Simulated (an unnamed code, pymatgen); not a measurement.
# From a powder pattern to the unit cell

A single-phase powder gives the lines below with Cu Kα1 X-rays, λ = 1.54056 Å. Its formula is NaCuS2. Its calculated density is 2.69 g/cm³.

The pattern is calculated, not measured: kinematic powder X-ray diffraction, neutral independent atoms without anomalous dispersion, Lorentz-polarisation factor of an unpolarised beam without monochromator (pymatgen; isotropic B of 0.25 Å² (Cu), 0.25 Å² (S) and 0.35 Å² (Na)). Listed are lines of intensity 1 or more between 5° and 45°.

| 2θ (°) | I |
| --- | --- |
| 14.412 | 31.4 |
| 19.815 | 2.9 |
| 20.455 | 100.0 |
| 24.604 | 5.1 |
| 27.246 | 1.3 |
| 29.072 | 8.9 |
| 30.954 | 6.3 |
| 32.179 | 2.2 |
| 38.808 | 18.8 |
| 40.255 | 22.4 |
| 40.265 | 46.4 |
| 41.601 | 4.3 |
| 44.210 | 2.6 |

**Task.** Index the lines, give the cell and say what the absences tell of the space group.

A cell with orthorhombic axes accounts for every line: 1/d² = h²/a² + k²/b² + l²/c². Least squares over the listed lines gives 1/a² = 0.046506, 1/b² = 0.006630 and 1/c² = 0.023375 Å⁻².

```
2θ (°)  1/d² obs  hkl  1/d² calc
14.412   0.02652  020    0.02652
19.815   0.04989  021    0.04989
20.455   0.05313  110    0.05314
24.604   0.07651  111    0.07651
27.246   0.09350  002    0.09350
29.072   0.10617  130    0.10617
30.954   0.12002  022    0.12002
32.179   0.12945  041    0.12945
38.808   0.18603  200    0.18602
40.255   0.19957  042    0.19957
40.265   0.19967  132    0.19967
41.601   0.21254  220    0.21254
44.210   0.23866  060    0.23866
```

Cell: a = 4.6371 Å, b = 12.2817 Å, c = 6.5408 Å; volume 372.5 Å³. The axes may be named in another order, which changes the symbols below.

All indices obey h+k=2n, so the lattice is C-centred (C). Further conditions: h0l: l=2n (conditions on zones mark glide planes, those on rows screw axes). Absences alone leave Cmc2_1, C2cm and Cmcm; intensities must choose among them.

Z = ρV/(1.6605 M) = 2.69 × 372.5/(1.6605 × 150.67) = 4.01, so Z = 4.

The structure behind the pattern is NaCuS₂ in Cmcm (no. 63):

| site | atom | x | y | z |
| --- | --- | --- | --- | --- |
| 4c | Cu | 0 | 0.9969 | 3/4 |
| 8f | S | 1/2 | 0.6178 | 0.9951 |
| 4c | Na | 0 | 0.6821 | 3/4 |

The structure is made up (other elements in a known structure type) and was relaxed with DFT (PBEsol) in that symmetry; it need not be stable.

What the underlying runs cost (NaCuS2), all on 4 threads of Arm Neoverse V2, shared host:

| program | run | level | atoms | k-mesh | cutoff | wall time |
| --- | --- | --- | --- | --- | --- | --- |
| pymatgen | X-ray powder pattern | – | – | – | – | 0.97 s |
| unnamed code | cell relaxation | PBEsol, spin-polarised | 8 | 7×7×5 | 420 eV | 78 s |

[Logs are printed without paths, hosts, clocks, repeated set-up lines and the standing remarks that a program may print on its own settings, such as how far it seeks lower states.]

[A formula made up here can match a known compound.]
